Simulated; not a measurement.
# PtS2/PtS2 (1T bilayer): band gap by G0W0 on PBE, part 2 of 2

Aim: the quasiparticle gap of PtS2/PtS2 (1T bilayer), starting from PBE.

PBE, then G0W0 on it, plane waves, PAW. Known limits of the many-body steps: not at the basis limit; coarse mesh for a sheet; no spin polarisation; d states lean on the start; no spin-orbit coupling.

So far. Step 3 (The PBE band structure): The gap is indirect, with the least direct gap 0.15 eV higher.

## Step 4: One-shot GW

G0W0 replaces the xc potential by the self-energy, built once from these orbitals. Only a window of levels is corrected, while the sums run over the empty bands that the input names. This step takes PAW set soft_1 files.

This step: G0W0 on PBE, plane waves, PAW; PAW set soft_1.

input.yaml

```yaml
crystal:
  lattice:
    - [3.5417747364, 0.0, 0.0]
    - [-1.7708873682, 3.0672668962, 0.0]
    - [0.0, 0.0, 40.1]
  atoms:
    - { symbol: Pt, position: [0.0, 0.0, 0.4256054526] }
    - { symbol: S, position: [0.3333333333, 0.6666666667, 0.4564877211] }
    - { symbol: S, position: [0.6666666667, 0.3333333333, 0.3946375626] }
    - { symbol: Pt, position: [0.6666666667, 0.3333333333, 0.5743945474] }
    - { symbol: S, position: [0.0, 0.0, 0.6053624374] }
    - { symbol: S, position: [0.3333333333, 0.6666666667, 0.5435122789] }
  periodic: [true, true, false]
kpoints:
  mp_grid: { grid: [6, 6, 1] }
hamiltonian:
  xc: pbe
  pseudopotentials: { kind: paw, paw: { folder: soft_1 } }
scf:
  occupations: { method: fixed }
  convergence: { dr2_threshold: 1.0e-10 }
gw:
  n_empty_bands: 642
  ecut_chi: 75.0
  qp_bands: [v2, c2]
  qp_kpoints: band_edges
  screening: { model: contour_deformation }
```

Launch:

```
$ dft run input.yaml --threads 4 --pin off --max-ram 17510MiB --backend cpu --events-out ev --progress --plain --runs-dir out
```

Numbers of over 12 decimals in the logs are rounded to 6 here.

The log of the run:

```text
[...]
Crystal: 6 atoms, lattice volume = 435.629 Å³
Basis set: ecut = 420 eV, 8445 PW (Γ)
Bands: 36, of which v1, the nominal top of the filled ones, is band 30 counted from 1 (29 counted from 0)
Symmetry: 12 space group operations
[...]
k-points: 7 of 36
[...]
SCF iter   1: F=—  HF=-28662.486078 eV  |F-HF|=—  |Δ(HF+E_count)|=         —  Δρ=5.13e-2  dr2=1.40e1  ethr=3.10e-3  ⟨swp⟩=7.4  Hψ=1416  notcnv=0  defer=21
[...]
SCF iter  12: F=-28659.833967 eV  HF=-28659.833967 eV  |F-HF|=6.55e-11  |Δ(HF+E_count)|=  3.09e-10  Δρ=8.61e-8  dr2=4.95e-11  ethr=1.00e-12  ⟨swp⟩=24.1  Hψ=1854  notcnv=0
SCF 1 converged in 12 iterations: F = -28659.833967 eV  dr2 = 4.95e-11
[...]
G₀W₀ screening: q 1/7
[... further progress lines ...]
SCF converged after 12 iterations
Free energy (F): -28659.833967 eV
[...]
Internal energy: -28659.833967 eV  (E = F + TS)
E sigma→0 (E₀):  -28659.833967 eV
Fermi energy:    -6.038290 eV
[...]
--- Band table (eV; the first three rows and the last of 7) ---
  k-point 0: bands = [... 26 lower, -6.6283, -6.5803, -6.5803, -6.5316, -3.1539, -3.1539, -3.0694, -3.0694, ... 2 higher]
  k-point 1: bands = [... 26 lower, -6.5129, -6.4970, -6.4386, -6.0383, -4.3626, -4.1917, -3.4926, -3.4075, ... 2 higher]
  k-point 2: bands = [... 26 lower, -7.1937, -7.1580, -6.9473, -6.6044, -4.3133, -3.9474, -3.5401, -3.4416, ... 2 higher]
  k-point 6: bands = [... 26 lower, -7.2480, -7.0544, -7.0544, -6.8501, -4.2913, -4.1903, -4.1903, -4.0466, ... 2 higher]
--- G₀W₀: contour deformation, 7 samples at zero and on the imaginary axis and 1 off it, 36 q-points, 642 empty bands' worth ---
  eigenvalues of the whole cell's RPA ε∞ on this k-mesh (on a slab, of 1 + 4πα/V) = 1.2240, 4.5489, 4.5489; static W/v taken at q = 0 is 0.392771
  gw.qp_kpoints: band_edges: 6 of 7 stored k-points solved, in 1 pass; an edge of the gap read off the rows below is read off those points alone
    valence top: of the k-points left out ik 3 came nearest to being solved in a further pass, in band 30 (counted from 1, as in the quasiparticle table): it holds the edge there only if its correction is more favourable than any solved in that band by at least 1.543 eV; those differ by 0.040 eV
    conduction bottom: of the k-points left out ik 3 came nearest to being solved in a further pass, in band 31 (counted from 1, as in the quasiparticle table): it holds the edge there only if its correction is more favourable than any solved in that band by at least 0.788 eV; those differ by 0.085 eV
    ik  band        ε_KS         Σx   Σc(E_QP)       V_xc       Z   E_QP_lin       E_QP  E_QP is
     0    29     -6.5803   -18.3077     1.6712   -16.3929  0.7184    -6.8257    -6.8239  root
     0    30     -6.5316   -19.0183     2.0659   -16.6800  0.7092    -6.8065    -6.8040  root
     0    31     -3.1539   -16.8120    -3.2689   -20.7271  0.6985    -2.4852    -2.5076  root
     0    32     -3.1539   -16.8120    -3.2689   -20.7271  0.6985    -2.4852    -2.5076  root
     1    29     -6.4386   -22.3564     2.6560   -19.3961  0.7153    -6.7460    -6.7430  root
     1    30     -6.0383   -21.3592     2.2192   -18.8971  0.7192    -6.2828    -6.2812  root
     1    31     -4.3626   -16.1880    -2.7938   -19.5434  0.7329    -3.7918    -3.8010  root
     1    32     -4.1917   -16.3680    -2.9091   -19.8702  0.7289    -3.5873    -3.5986  root
     2    29     -6.9473   -22.4560     2.9295   -19.2061  0.7033    -7.2718    -7.2677  root
     2    30     -6.6044   -22.0293     2.6304   -19.1157  0.7111    -6.8904    -6.8877  root
     2    31     -4.3133   -16.8327    -2.9303   -20.3384  0.7296    -3.7279    -3.7379  root
     2    32     -3.9474   -16.9164    -3.0515   -20.5743  0.7191    -3.3274    -3.3409  root
     4    29     -6.4674   -21.3280     2.4485   -18.5794  0.7155    -6.7705    -6.7675  root
     4    30     -6.1546   -20.7827     2.1435   -18.3879  0.7190    -6.4076    -6.4058  root
     4    31     -4.3516   -15.7126    -2.9978   -19.2817  0.7305    -3.7705    -3.7804  root
     4    32     -4.2733   -15.5957    -3.0263   -19.2094  0.7280    -3.6749    -3.6859  root
     5    29     -6.8749   -23.5241     3.0242   -20.1920  0.7099    -7.1862    -7.1828  root
     5    30     -6.6933   -23.3683     2.8518   -20.2340  0.7135    -6.9785    -6.9758  root
     5    31     -4.2541   -16.0191    -2.9836   -19.5814  0.7268    -3.6648    -3.6755  root
     5    32     -4.1481   -16.0680    -3.0660   -19.7304  0.7234    -3.5398    -3.5518  root
     6    29     -7.0544   -25.6484     3.5609   -21.7728  0.7048    -7.3728    -7.3689  root
     6    30     -6.8501   -25.4455     3.3551   -21.8086  0.7105    -7.1346    -7.1318  root
     6    31     -4.2913   -16.5382    -3.1524   -20.3097  0.7248    -3.6598    -3.6722  root
     6    32     -4.1903   -16.1786    -3.2055   -19.9911  0.7236    -3.5709    -3.5832  root
```

Run time: 7.2 min. Hardware: 4 threads of Arm Neoverse V2, shared host; peak memory 4.9 GiB.

Numbers from this step:

```
bands summed                                 : 672
plane waves in the screening matrix          : 699
q-points in the mesh                         : 36
G0W0 gap on the mesh                         : 2.480 eV
k of the valence top                         : 0, 0.1667, 0
k of the conduction bottom                   : 0, 0.1667, 0
starting gap on the mesh                     : 1.676 eV
Z at the valence top                         : 0.7192
Z at the conduction bottom                   : 0.7329
least direct G0W0 gap on the computed points : 2.480 eV
```

The gap on the mesh goes from 1.68 eV to 2.48 eV, a correction of +0.80 eV. Between the two edge states, bare exchange in place of the xc potential would open the gap by 5.82 eV, and correlation takes back 5.01 eV. The start differs from the 1.34 eV found before because this mesh misses an edge.

Limits: finite bands, cutoff and mesh; coarse mesh for a sheet; no spin polarisation; d states lean on the start; no spin-orbit coupling. v1 is the top filled band, c1 the lowest empty one. The levels before and after the correction (eV, zero at the valence-band top of each column):

|  | conduction bottom | valence top |
| --- | --- | --- |
| Kohn-Sham | 1.68 | 0.00 |
| G0W0 | 2.48 | 0.00 |

|  | level | occupation | energy (eV) |
| --- | --- | --- | --- |
| Kohn-Sham | (0 0.167 0) v2 | 2 | -0.400 |
| Kohn-Sham | (0 0.167 0) v1 | 2 | 0.000 |
| Kohn-Sham | (0 0.167 0) c1 | 0 | 1.676 |
| Kohn-Sham | (0 0.167 0) c2 | 0 | 1.847 |
| G0W0 | (0 0.167 0) v2 | 2 | -0.462 |
| G0W0 | (0 0.167 0) v1 | 2 | 0.000 |
| G0W0 | (0 0.167 0) c1 | 0 | 2.480 |
| G0W0 | (0 0.167 0) c2 | 0 | 2.683 |

The parts of the quasiparticle energy at the two band edges (eV; QP = start + Σx + Σc − Vxc):

| run | edge | start | Σx | Σc | Vxc | Z | QP |
| --- | --- | --- | --- | --- | --- | --- | --- |
| G0W0 | valence top | -6.04 | -21.36 | 2.22 | -18.90 | 0.72 | -6.28 |
| G0W0 | conduction bottom | -4.36 | -16.19 | -2.79 | -19.54 | 0.73 | -3.80 |

## Step 5: Spin-orbit coupling

The many-body steps leave out spin-orbit coupling, so its effect is taken from a two-component run, with twice the bands.

This step: DFT, PBE with spin-orbit coupling, plane waves, PAW; PAW set soft_1.

input.yaml, as its differences from that of step 4:

```diff
@@ -15,13 +15,23 @@
   mp_grid: { grid: [6, 6, 1] }
+  band_path:
+    path:
+      - [0.0, 0.0, 0.0]
+      - [0.5, 0.0, 0.0]
+      - [0.3333333333, 0.3333333333, 0.0]
+      - [0.1, 0.1, 0.0]
+      - [0.25, 0.0, 0.0]
+      - [0.2, 0.0, 0.0]
+    npoints: 1
 hamiltonian:
   xc: pbe
-  pseudopotentials: { kind: paw, paw: { folder: soft_1 } }
+  pseudopotentials: { kind: paw_fr, paw: { folder: soft_1 } }
 scf:
   occupations: { method: fixed }
-  convergence: { dr2_threshold: 1.0e-10 }
-gw:
-  n_empty_bands: 642
-  ecut_chi: 75.0
-  qp_bands: [v2, c2]
-  qp_kpoints: band_edges
-  screening: { model: contour_deformation }
+  n_extra_bands: 12
+magnetization:
+  noncollinear: true
+  spin_orbit: true
+output:
+  eigenvalues: true
+  forces: true
+  stress: true
```

The log of the run:

```text
[...]
non-collinear run that drives no moment, with spin-orbit: no starting moment large enough to seed its density (crystal.atoms[].spin), no starting occupations that ask for one, no magnetisation constraint and no magnetic field, so the semilocal B_xc is pinned to zero
Crystal: 6 atoms, lattice volume = 435.629 Å³
Basis set: ecut = 420 eV, 8445 PW (Γ), exchange–correlation on 48×48×540 points (8 copies of the dense FFT grid, shifted against one another)
Bands: 72, of which v1, the nominal top of the filled ones, is band 60 counted from 1 (59 counted from 0)
Symmetry: 12 space group operations + 12 with time reversal
[...]
k-points: 7 of 36
Projection manifold: j_resolved (fully-relativistic pseudo-atomic orbitals)
[...]
SCF iter   1: F=—  HF=-28732.176872 eV  |F-HF|=—  |Δ(HF+E_count)|=         —  Δρ=5.27e-2  dr2=1.53e1  dr2_m=0.00e0 (ungated)  ethr=3.10e-3  |M|=0.00e0 ∫|m|=0.00e0 μB  |m|>n=0.0e0 m-floor=0.0e0 τ_xc=0.0e0  β_m=0.30  ⟨swp⟩=7.6  Hψ=1523  notcnv=0  defer=42
[...]
spin=Noncollinear: Resta preconditioning applied to the charge; magnetization (m_x, m_y, m_z) channels mix plain (no charge-response kernel on spin).
SCF iter   2: F=—  HF=-28729.298212 eV  |F-HF|=—  |Δ(HF+E_count)|=    2.88e0  Δρ=1.81e-2  dr2=5.08e-1  dr2_m=0.00e0 (ungated)  ethr=3.10e-3  |M|=0.00e0 ∫|m|=0.00e0 μB  |m|>n=0.0e0 m-floor=0.0e0 τ_xc=0.0e0  β_m=0.31  ⟨swp⟩=5.1  Hψ=819  notcnv=0  defer=40
[...]
SCF iter  12: F=-28729.238066 eV  HF=-28729.238066 eV  |F-HF|=9.82e-11  |Δ(HF+E_count)|=   1.89e-8  Δρ=5.78e-7  dr2=2.50e-9  dr2_m=0.00e0 (ungated)  ethr=1.67e-10  |M|=0.00e0 ∫|m|=0.00e0 μB  |m|>n=0.0e0 m-floor=0.0e0 τ_xc=0.0e0  ⟨swp⟩=3.9  Hψ=1026  notcnv=0
SCF 1 converged in 12 iterations: F = -28729.238066 eV  dr2 = 2.50e-9
[...]
SCF converged after 12 iterations
Magnetization: |M| = 0.0000 μB,  M = (+0.0000, +0.0000, +0.0000) μB
Absolute magnetization: 0.0000 μB (∫|m|)
  site 0: m = (+0.0000, +0.0000, +0.0000) μB, |m| = 0.0000 μB  (R = 0.99 Å)
  site 1: m = (+0.0000, +0.0000, +0.0000) μB, |m| = 0.0000 μB  (R = 0.99 Å)
  site 2: m = (+0.0000, +0.0000, +0.0000) μB, |m| = 0.0000 μB  (R = 0.99 Å)
  site 3: m = (+0.0000, +0.0000, +0.0000) μB, |m| = 0.0000 μB  (R = 0.99 Å)
  site 4: m = (+0.0000, +0.0000, +0.0000) μB, |m| = 0.0000 μB  (R = 0.99 Å)
  site 5: m = (+0.0000, +0.0000, +0.0000) μB, |m| = 0.0000 μB  (R = 0.99 Å)
Free energy (F): -28729.238066 eV
[...]
Internal energy: -28729.238066 eV  (E = F + TS)
E sigma→0 (E₀):  -28729.238066 eV
Fermi energy:    -6.019392 eV
[...]
--- Forces (eV/Å), atoms counted from 1 ---
  atom   1  Pt     0.00000000    -0.00000000    -0.06355378
  atom   2  S     -0.00000000    -0.00000000    -0.00302285
  atom   3  S      0.00000000     0.00000000    -0.09942389
  atom   4  Pt     0.00000000     0.00000000     0.06355378
  atom   5  S      0.00000000    -0.00000000     0.09942389
  atom   6  S      0.00000000     0.00000000     0.00302285
  max |Σ_I F_I| component: 2.73e-17 eV/Å
--- 2D stress c σ (N/m, compression-positive) ---
        2.927600       0.000000       0.000000
        0.000000       2.927600       0.000000
        0.000000       0.000000       0.000000
  P = ½ c Tr σ = 2.9276 N/m
--- Band table (eV; the first three rows and the last of 7) ---
  k-point 0: bands = [... 56 lower, -6.5166, -6.5166, -6.4945, -6.4945, -3.2761, -3.2761, -3.1951, -3.1951, ... 8 higher]
  k-point 1: bands = [... 56 lower, -6.3506, -6.3506, -6.0194, -6.0194, -4.3475, -4.3475, -4.1860, -4.1860, ... 8 higher]
  k-point 2: bands = [... 56 lower, -6.8132, -6.8132, -6.5420, -6.5420, -4.2858, -4.2858, -3.9387, -3.9387, ... 8 higher]
  k-point 6: bands = [... 56 lower, -6.9479, -6.9479, -6.8217, -6.8217, -4.2691, -4.2691, -4.2094, -4.2094, ... 8 higher]
```

It took 24 s on 4 threads; peak memory 1.9 GiB; 95 s of CPU time.

This step gave:

- gap: 1.362 eV
- valence top at: k = (0.100, 0.100, 0.000)
- conduction bottom at: k = (0.250, 0.000, 0.000)
- least direct gap: 1.495 eV
- cell height: 40.1 Å
- thickness between outer atoms: 8.450 Å
- ionisation potential (top face): 6.006 eV
- electron affinity (top face): 4.644 eV

The gap stands +0.02 eV against PBE.

With spin-orbit coupling the PBE gap goes from 1.340 eV to 1.362 eV, a change of +0.022 eV, read at the same corners and edge points and on the mesh. Added to the G0W0 gap, 2.480 eV, it gives 2.502 eV.

## Step 6: Summary of results

```json
{
 "PBE gap": "1.34 eV, indirect",
 "G0W0 gap on the mesh": "2.48 eV, from k = (0.000, 0.167, 0.000) to k = (0.000, 0.167, 0.000)",
 "with the spin-orbit change": "2.50 eV",
 "GW settings": "6×6×1 mesh, 642 empty bands, screening to 75 eV, PAW set soft_1 files",
 "known limits": "not at the basis limit; coarse mesh for a sheet; no spin polarisation; d states lean on the start"
}
```

What this shows: The starting gap on the GW mesh lies 0.34 eV above that of the first step, which used other files or more points, so the gap over the zone is lower by roughly that much. G0W0 changes the gap by +0.80 eV, from 1.68 eV to 2.48 eV on the mesh: the valence edge shifts by −0.24 eV and the conduction edge by +0.56 eV on the run's own scale; in a sheet such absolute shifts are far from their band limit. Z is 0.72 and 0.73 at the edges, as usual for well-defined quasiparticles. The GW step took 7.2 min, about 77 times the 5.6 s of the PBE step. The run is at finite bands, cutoff and mesh; with a second rung (289 bands and 41 eV gave 2.42 eV, 672 bands and 75 eV 2.48 eV), a line in one over the bands estimates the limit at 2.52 eV on this mesh. The mesh in the plane is coarse for a sheet; gap and any exciton binding can still move on denser ones. The runs have no spin polarisation. For a closed low-spin shell that is the natural state; where a d or f shell is open it is a constraint, and the gap is then not the crystal's own. With d states at the gap, one-shot GW leans hard on its start.

[Paths, hosts, dates, memory and timing lines, banners, echoed tables and standing remarks are left out of the program output.]

[Logs are printed without paths, hosts, clocks, repeated set-up lines and the standing remarks that a program may print on its own settings, such as how far it seeks lower states.]

[Runs of the session that timed out or met a known fault of the program may be left out.]

[Cells called generated may have been cut or substituted from an entry of the Crystallography Open Database or the Materials Project.]

[Hosts, paths, dates, database ids (printed as entryN), source tags and the programs' standing remarks are cut or masked in the printed files.]
